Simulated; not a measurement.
# ZrB2 (P6/mmm): electron–phonon coupling and resistivity, part 2 of 3

How good a conductor is ZrB2 (P6/mmm) when only phonons scatter, and how much computing does the answer need?

DFT PBE, scalar-relativistic, plane waves, PAW; PAW set soft_1.

So far. Step 2 (Relaxing cell and atoms): The largest force is now zero by symmetry and the largest stress component 0.0088 GPa. Step 3 (Relaxing tightly for phonons): The largest force is now zero by symmetry and the largest stress component 0.0034 GPa, small enough for phonons. The relaxed cell has a = 3.172, c = 3.542 Å (conventional setting).

### Step 4. Electron–phonon run: q 3×3×2, k 9×9×6, scattering 12×12×12

Phonons, couplings and the Boltzmann equation in one run.

Input file input.yaml:

```yaml
crystal:
  lattice:
    - [3.1715479858, 0.0, 0.0]
    - [-1.5857739929, 2.746641125, 0.0]
    - [0.0, 0.0, 3.5423786531]
  atoms:
    - { symbol: Zr, position: [0.0, 0.0, 0.0] }
    - { symbol: B, position: [0.3333333333, 0.6666666667, 0.5] }
    - { symbol: B, position: [0.6666666667, 0.3333333333, 0.5] }
kpoints:
  mp_grid: { grid: [9, 9, 6] }
hamiltonian:
  xc: pbe
  pseudopotentials: { kind: paw, paw: { folder: soft_1 } }
scf:
  occupations: { method: methfessel_paxton, width: 0.2 }
output:
  eigenvalues: true
phonons:
  method: dfpt
  qmesh: [3, 3, 2]
  temperatures: { t_max: 1000, t_step: 50 }
  qpath:
    path:
      - [[0.0, 0.0, 0.0], [0.5, 0.0, 0.0], [0.33333333, 0.33333333, 0.0], [0.0, 0.0, 0.0], [0.0, 0.0, 0.5], [0.5, 0.0, 0.5], [0.33333333, 0.33333333, 0.5], [0.0, 0.0, 0.5]]
      - [[0.5, 0.0, 0.5], [0.5, 0.0, 0.0]]
    npoints: 6
  electrical_resistivity:
    mesh: [12, 12, 12]
    temperatures: [20.0, 50.0, 80.0, 100.0, 150.0, 200.0, 273.0, 300.0, 400.0, 500.0, 600.0, 800.0]
  superconductivity: { mesh: [12, 12, 12] }
```

Run with:

```
$ dft run input.yaml --threads 16 --pin off --max-ram 92160MiB --backend cuda --events-out ev --progress --plain --runs-dir out --max-vram 78GiB
```

Numbers of over 12 decimals in the logs are rounded to 6 here.

The program printed:

```text
Warning: phonons: the dynamical matrix that this run interpolates holds no multipole term above the dipole-dipole one, and a site of this crystal is no centre of inversion, so its interpolated transverse optical and acoustic branches and sound speeds can stay off near Gamma, and the density of states and the thermodynamics with them. What a run solves at a wave vector of phonons.qpoints, Gamma apart, where the deck admits one, is free of this, and under fd what a larger phonons.supercell samples
[...]
Crystal: 3 atoms, lattice volume = 30.858 Å³
Basis set: ecut = 420 eV, 575 PW (Γ), exchange–correlation on 48×48×48 points (8 copies of the dense FFT grid, shifted against one another)
Bands: 13, of which v1, the nominal top of the filled ones, is band 9 counted from 1 (8 counted from 0)
Symmetry: 24 space group operations
k-points: 48 of 486
[...]
SCF iter   1: F=—  HF=-4499.299391 eV  |F-HF|=—  |Δ(HF+E_count)|=         —  Δρ=5.68e-2  dr2=1.87e0  ethr=3.10e-3  ⟨swp⟩=5.0  Hψ=3050  notcnv=0
[...]
SCF iter   2: F=—  HF=-4498.850482 eV  |F-HF|=—  |Δ(HF+E_count)|=   4.49e-1  S|Δr|=    0.00e0  Δρ=2.80e-2  dr2=4.05e-1  ethr=3.10e-3  ⟨swp⟩=2.3  Hψ=1272  notcnv=0
[...]
SCF iter   8: F=-4498.738296 eV  HF=-4498.738296 eV  |F-HF|=3.64e-12  |Δ(HF+E_count)|=  3.64e-12  S|Δr|=    0.00e0  Δρ=1.41e-7  dr2=5.57e-12  ethr=1.00e-12  ⟨swp⟩=3.7  Hψ=2863  notcnv=0
SCF 1 converged in 8 iterations: F = -4498.738296 eV  dr2 = 5.57e-12
[...]
SCF iter   3: F=-4498.738296 eV  HF=-4498.738296 eV  |F-HF|=5.46e-12  |Δ(HF+E_count)|=  3.64e-12  S|Δr|=    0.00e0  Δρ=3.87e-7  dr2=9.74e-12  ethr=1.00e-12  ⟨swp⟩=2.2  Hψ=2205  notcnv=0
SCF 2 converged in 3 iterations: F = -4498.738296 eV  dr2 = 9.74e-12
[...]
SCF 3 converged in 8 iterations: F = -4498.738296 eV  dr2 = 5.52e-12
[...]
SCF converged after 8 iterations
[...]
mean free path at 80 K (of a tensor a third of its trace): 1364 nm by what each carries, 1112 by the Fermi surface alone
  Hall coefficient in a weak field at 80 K (a third of the trace): -2.468e-9 m³/C (as a tensor it moves by 8.2 % between the two finest meshes); by each state's relaxation time: -2.475e-9 m³/C; by a constant relaxation time: -2.063e-9 m³/C
[...]
the resistivity times a path that all electrons share, by the Fermi surface of the deck's mesh alone (a third of the trace): 2.513e-15 Ω·m²
  not converged in the mesh (λ; λ_tr; the resistivity at 20 K by 95.51 %; the resistivity at 50 K by 42.68 %; the resistivity at 80 K by 27.65 %; the resistivity at 100 K by 23.98 %; the resistivity at 150 K by 19.57 %; the resistivity at 200 K by 17.38 %; the resistivity at 273 K by 15.41 %; the resistivity at 300 K by 14.88 %; the resistivity at 400 K by 13.47 %; the resistivity at 500 K by 12.53 %; the resistivity [...]
  vibrations of 18 cells: unjudged by the run; compare a larger repeat
  the changes of the potential over all sites missed a rigid shift's by 0.00 % (the site terms' by 0.00 %)
  between the force constants' wavevectors the phonons are obtained by Fourier interpolation alone: along a vector of fewer than three repeats the shortest translation of the supercell is 7.085 Å, and under 7.500 Å the phonon self-energy is left out by default: enlarge phonons.supercell (under dfpt, phonons.qmesh)
--- Superconductivity: potentials and phonons of a 3×3×2 supercell ---
           mesh         λ    ħω_log (meV)  μ* declared at (meV)
       12×12×12    0.1111          43.931               55.459
          6×6×6    0.1094          46.385               57.228
          3×3×3    0.1240          48.977               63.791
  λ by the species' shares of the modes' patterns: Zr 0.0573, B 0.0538
  with the Fermi level up to 95.6 meV (the hardest mode) off, states and modes as they are: density of states 0.1165 to 0.1449 /eV of one spin and cell, λ 0.0941 to 0.1240
  transition temperature on the deck's mesh (K), isotropic and anisotropic, restricted to the Fermi surface (FSR) and over the full bandwidth (FBW), and the last with the density of states resolved in a narrower window:
        μ*   McMillan   Allen–Dynes      iso. FSR      iso. FBW    aniso. FSR    aniso. FBW  narrow window
      0.08      0.000         0.000    none_found    none_found    none_found    none_found     none_found
      0.10      0.000         0.000    none_found    none_found    none_found    none_found     none_found
      0.12          -             -    none_found    none_found    none_found    none_found     none_found
      0.13          -             -    none_found    none_found    none_found    none_found     none_found
      0.14          -             -    none_found    none_found    none_found    none_found     none_found
      0.16          -             -    none_found    none_found    none_found    none_found     none_found
      0.20          -             -    none_found    none_found    none_found    none_found     none_found
  none_found: no transition down to 0.1 K
  isotope coefficients −∂ln Tc/∂ln M under μ* = 0.13, the force constants as they are, of the isotropic transitions restricted to the Fermi surface and over the full bandwidth: Zr - and -, B - and -
  converged in the mesh: between neighbouring meshes, the two finest first, λ moves by 1.55 % and 13.41 % and the anisotropic transition temperature over the full bandwidth at μ* = 0.13 by nothing (neither mesh has one) and nothing (neither mesh has one); converged means that the two finest part by at most 2.00 % and 5.00 %
  vibrations of 18 cells: unjudged by the run; compare a larger repeat
[...]
```

It took 9.4 s on 1 × NVIDIA GB200 with 16 threads of Arm Neoverse V2, shared host; peak memory 1.3 GiB.

This step gave:

```
zero-point energy                                                              : 0.2660 eV/cell
share of imaginary modes in the plain interpolation between solved wavevectors : 0
highest frequency, solved or plainly interpolated                              : 770.7 cm⁻¹
Debye temperature (second moment)                                              : 959 K
resistivity at 300 K                                                           : 5.518 μΩ cm, mean of the axes
coupling constant λ                                                            : 0.1111
density of states at the Fermi level                                           : 0.1331 states/eV a spin and cell
log mean phonon energy ħω_log                                                  : 43.93 meV
transport coupling constant λ_tr                                               : 0.113, 0.113, 0.1247 (xx, yy, zz)
Drude plasma energy                                                            : 4.184, 4.184, 4.192 eV (xx, yy, zz)
resistivity times mean free path                                               : 25.21, 25.21, 24.97 × 10⁻¹⁶ Ω m² (xx, yy, zz)
second-moment phonon energy ħω₂                                                : 55.46 meV
```

Phonon-limited, linearised Boltzmann equation on a 12x12x12 mesh. Table of resistivity by temperature; values in μΩ cm:

| temperature (K) | along x | along z |
| --- | --- | --- |
| 20 | 1.7e-4 | 2.2e-4 |
| 50 | 0.0270 | 0.0266 |
| 80 | 0.221 | 0.237 |
| 100 | 0.469 | 0.518 |
| 150 | 1.36 | 1.55 |
| 200 | 2.52 | 2.88 |
| 273 | 4.5 | 5.13 |
| 300 | 5.27 | 6.01 |
| 400 | 8.14 | 9.31 |
| 500 | 10.9 | 12.6 |
| 600 | 13.7 | 15.8 |
| 800 | 18.9 | 22.2 |

By its own test the run is not converged in the mesh. λ = 0.111 and 5.52 μΩ cm at 300 K. The run's own test puts 15 % between its two finest meshes on the component of the resistivity at 300 K that moves most, so it is not converged.

### Step 5. Resistivity: q 3×3×3, k 9×9×9, scattering 18×18×12

The next rung changes the q mesh, which sets the reach of the force constants and couplings; the k mesh of the density and its response; the scattering mesh, which samples the Fermi surface; the phonon self-energy between the q points, now taken in.

input.yaml, as its differences from that of step 4:

```diff
@@ -10,3 +10,3 @@
 kpoints:
-  mp_grid: { grid: [9, 9, 6] }
+  mp_grid: { grid: [9, 9, 9] }
 hamiltonian:
@@ -20,3 +20,3 @@
   method: dfpt
-  qmesh: [3, 3, 2]
+  qmesh: [3, 3, 3]
   temperatures: { t_max: 1000, t_step: 50 }
@@ -28,4 +28,4 @@
   electrical_resistivity:
-    mesh: [12, 12, 12]
+    mesh: [18, 18, 12]
     temperatures: [20.0, 50.0, 80.0, 100.0, 150.0, 200.0, 273.0, 300.0, 400.0, 500.0, 600.0, 800.0]
-  superconductivity: { mesh: [12, 12, 12] }
+  superconductivity: { mesh: [18, 18, 12] }
```

The program printed:

```text
[...]
Crystal: 3 atoms, lattice volume = 30.858 Å³
Basis set: ecut = 420 eV, 575 PW (Γ), exchange–correlation on 48×48×48 points (8 copies of the dense FFT grid, shifted against one another)
Bands: 13, of which v1, the nominal top of the filled ones, is band 9 counted from 1 (8 counted from 0)
Symmetry: 24 space group operations
k-points: 60 of 729
[...]
0.20          -             -    none_found    none_found    none_found    none_found     none_found
  none_found: no transition down to 0.1 K
[...]
not converged in the mesh (λ): between neighbouring meshes, the two finest first, λ moves by 15.36 % and the anisotropic transition temperature over the full bandwidth at μ* = 0.13 by nothing (neither mesh has one); converged means that the two finest part by at most 2.00 % and 5.00 %
  vibrations of 27 cells: unjudged by the run; compare a larger repeat
[...]
[key lines of the parts left out:]
SCF converged after 8 iterations
```

It took 19 s on 1 × NVIDIA GB200 with 16 threads; peak memory 3 GiB.

Numbers from this step:

| Quantity | Value |
| --- | --- |
| highest frequency, solved or plainly interpolated | 774.9 cm⁻¹ |
| resistivity at 300 K | 5.168 μΩ cm, mean of the axes |
| coupling constant λ | 0.1047 |
| density of states at the Fermi level | 0.1261 states/eV a spin and cell |
| log mean phonon energy ħω_log | 44.06 meV |
| transport coupling constant λ_tr | 0.1053, 0.1053, 0.1165 (xx, yy, zz) |
| Drude plasma energy | 4.345, 4.345, 3.97 eV (xx, yy, zz) |
| resistivity times mean free path | 24.38, 24.38, 28.15 × 10⁻¹⁶ Ω m² (xx, yy, zz) |
| second-moment phonon energy ħω₂ | 55.55 meV |

By its own test the run is not converged in the mesh. λ = 0.105 and 5.17 μΩ cm at 300 K, against 0.111 and 5.52 in the run with q 3×3×2, k 9×9×6, scattering 12×12×12 (-5.8 % and -6.3 %). The run's own test puts 78 % between its two finest meshes on the component of the resistivity at 300 K that moves most, more than that change. By the run's own test λ moves by 15 % between its two finest scattering meshes.

### Step 6. Coupling and resistivity: q 6×6×4, k 12×12×12, scattering 24×24×16

The next rung changes the q mesh, which sets the reach of the force constants and couplings; the k mesh of the density and its response; the scattering mesh, which samples the Fermi surface.

input.yaml, as its differences from that of step 5:

```diff
@@ -10,3 +10,3 @@
 kpoints:
-  mp_grid: { grid: [9, 9, 9] }
+  mp_grid: { grid: [12, 12, 12] }
 hamiltonian:
@@ -20,3 +20,3 @@
   method: dfpt
-  qmesh: [3, 3, 3]
+  qmesh: [6, 6, 4]
   temperatures: { t_max: 1000, t_step: 50 }
@@ -28,4 +28,4 @@
   electrical_resistivity:
-    mesh: [18, 18, 12]
+    mesh: [24, 24, 16]
     temperatures: [20.0, 50.0, 80.0, 100.0, 150.0, 200.0, 273.0, 300.0, 400.0, 500.0, 600.0, 800.0]
-  superconductivity: { mesh: [18, 18, 12] }
+  superconductivity: { mesh: [24, 24, 16] }
```

The program printed:

```text
[...]
Crystal: 3 atoms, lattice volume = 30.858 Å³
Basis set: ecut = 420 eV, 575 PW (Γ), exchange–correlation on 48×48×48 points (8 copies of the dense FFT grid, shifted against one another)
Bands: 13, of which v1, the nominal top of the filled ones, is band 9 counted from 1 (8 counted from 0)
Symmetry: 24 space group operations
k-points: 133 of 1728
[...]
0.13          -             -    none_found    none_found    none_found    none_found     none_found
      0.14          -             -    none_found    none_found    none_found    none_found     none_found
      0.16          -             -    none_found    none_found    none_found    none_found     none_found
      0.20          -             -    none_found    none_found    none_found    none_found     none_found
  none_found: no transition down to 0.1 K
[...]
vibrations of 144 cells: unjudged by the run; compare a larger repeat
[...]
[key lines of the parts left out:]
SCF converged after 9 iterations
```

It took 2.1 min on 1 × NVIDIA GB200 with 16 threads; peak memory 11 GiB; 9.1 min of CPU time.

This step gave:

* zero-point energy: 0.2674 eV/cell
* highest frequency, solved or plainly interpolated: 782.8 cm⁻¹
* Debye temperature (second moment): 964 K
* resistivity at 300 K: 5.094 μΩ cm, mean of the axes
* coupling constant λ: 0.1154
* density of states at the Fermi level: 0.1389 states/eV a spin and cell
* log mean phonon energy ħω_log: 44.17 meV
* transport coupling constant λ_tr: 0.1137, 0.1137, 0.1271 (xx, yy, zz)
* Drude plasma energy: 4.547, 4.547, 4.186 eV (xx, yy, zz)
* resistivity times mean free path: 22.01, 22.01, 25.87 × 10⁻¹⁶ Ω m² (xx, yy, zz)
* second-moment phonon energy ħω₂: 55.51 meV

The Eliashberg function α²F has structure finer than the step of the table below, so its rows give means over 2.5 meV, whole bins alone (the curve runs from 0.378 to 96.4 meV). Peaks (meV: height): α²F 28.36: 0.152, 32.90: 0.0733, 69.20: 0.145, 88.86: 0.116; α²F tr 28.36: 0.161, 32.90: 0.078, 69.20: 0.155, 88.86: 0.123.

Table of Eliashberg function α²F by phonon energy; means over each step:

| phonon energy (meV) | α²F | α²F tr |
| --- | --- | --- |
| 2.5 | 0 | 0 |
| 5.0 | 1.1e-4 | 8.0e-5 |
| 7.5 | 2.9e-4 | 2.1e-4 |
| 10.0 | 4.9e-4 | 3.6e-4 |
| 12.5 | 8.1e-4 | 6.1e-4 |
| 15.0 | 0.00142 | 0.00118 |
| 17.5 | 0.00282 | 0.00253 |
| 20.0 | 0.00519 | 0.00500 |
| 22.5 | 0.00999 | 0.00992 |
| 25.0 | 0.0286 | 0.0277 |
| 27.5 | 0.110 | 0.114 |
| 30.0 | 0.0920 | 0.0896 |
| 32.5 | 0.0655 | 0.0659 |
| 35.0 | 0.0247 | 0.0285 |
| 37.5 | 2.1e-4 | 2.7e-4 |
| 40.0 | 0 | 0 |
| 42.5 | 0 | 0 |
| 45.0 | 0 | 0 |
| 47.5 | 0 | 0 |
| 50.0 | 1.1e-4 | 8.4e-5 |
| 52.5 | 8.9e-4 | 5.9e-4 |
| 55.0 | 0.00389 | 0.00284 |
| 57.5 | 0.00975 | 0.00865 |
| 60.0 | 0.0193 | 0.0201 |
| 62.5 | 0.0622 | 0.0646 |
| 65.0 | 0.0979 | 0.0985 |
| 67.5 | 0.112 | 0.124 |
| 70.0 | 0.108 | 0.112 |
| 72.5 | 0.0660 | 0.0639 |
| 75.0 | 0.0317 | 0.0304 |
| 77.5 | 0.0218 | 0.0234 |
| 80.0 | 0.0265 | 0.0283 |
| 82.5 | 0.0170 | 0.0191 |
| 85.0 | 0.0112 | 0.0137 |
| 87.5 | 0.0589 | 0.0660 |
| 90.0 | 0.0642 | 0.0722 |
| 92.5 | 0.0387 | 0.0421 |
| 95.0 | 0.0507 | 0.0486 |

By its own test the run is not converged in the mesh. λ = 0.115 and 5.09 μΩ cm at 300 K, against 0.105 and 5.17 in the run with q 3×3×3, k 9×9×9, scattering 18×18×12 (+10.2 % and -1.4 %). The run's own test puts 33 % between its two finest meshes on the component of the resistivity at 300 K that moves most, more than that change. By the run's own test λ moves by 17 % between its two finest scattering meshes.

### Step 7. Resistivity: q 6×6×4, k 18×18×16, scattering 30×30×20

The next rung changes the k mesh of the density and its response; the scattering mesh, which samples the Fermi surface.

input.yaml, as its differences from that of step 6:

```diff
@@ -10,3 +10,3 @@
 kpoints:
-  mp_grid: { grid: [12, 12, 12] }
+  mp_grid: { grid: [18, 18, 16] }
 hamiltonian:
@@ -28,4 +28,4 @@
   electrical_resistivity:
-    mesh: [24, 24, 16]
+    mesh: [30, 30, 20]
     temperatures: [20.0, 50.0, 80.0, 100.0, 150.0, 200.0, 273.0, 300.0, 400.0, 500.0, 600.0, 800.0]
-  superconductivity: { mesh: [24, 24, 16] }
+  superconductivity: { mesh: [30, 30, 20] }
```

The program printed:

```text
[...]
Crystal: 3 atoms, lattice volume = 30.858 Å³
Basis set: ecut = 420 eV, 575 PW (Γ), exchange–correlation on 48×48×48 points (8 copies of the dense FFT grid, shifted against one another)
Bands: 13, of which v1, the nominal top of the filled ones, is band 9 counted from 1 (8 counted from 0)
Symmetry: 24 space group operations
k-points: 333 of 5184
[...]
0.13          -             -    none_found    none_found    none_found    none_found     none_found
      0.14          -             -    none_found    none_found    none_found    none_found     none_found
      0.16          -             -    none_found    none_found    none_found    none_found     none_found
      0.20          -             -    none_found    none_found    none_found    none_found     none_found
  none_found: no transition down to 0.1 K
[...]
vibrations of 144 cells: unjudged by the run; compare a larger repeat
[...]
[key lines of the parts left out:]
SCF converged after 8 iterations
```

It took 2.4 min on 1 × NVIDIA GB200 with 16 threads; peak memory 11 GiB.

Numbers from this step:

* zero-point energy: 0.2671 eV/cell
* highest frequency, solved or plainly interpolated: 782 cm⁻¹
* Debye temperature (second moment): 963 K
* resistivity at 300 K: 5.198 μΩ cm, mean of the axes
* coupling constant λ: 0.1183
* density of states at the Fermi level: 0.1427 states/eV a spin and cell
* log mean phonon energy ħω_log: 44.33 meV
* transport coupling constant λ_tr: 0.1166, 0.1166, 0.1303 (xx, yy, zz)
* Drude plasma energy: 4.477, 4.477, 4.281 eV (xx, yy, zz)
* resistivity times mean free path: 22.3, 22.3, 24.49 × 10⁻¹⁶ Ω m² (xx, yy, zz)
* second-moment phonon energy ħω₂: 55.64 meV

(Part 2 of 3 ends here.)

[Logs are printed without paths, hosts, clocks, repeated set-up lines and the standing remarks that a program may print on its own settings, such as how far it seeks lower states.]

[Hosts, paths, dates, database ids (printed as entryN), source tags and the programs' standing remarks are cut or masked in the printed files.]
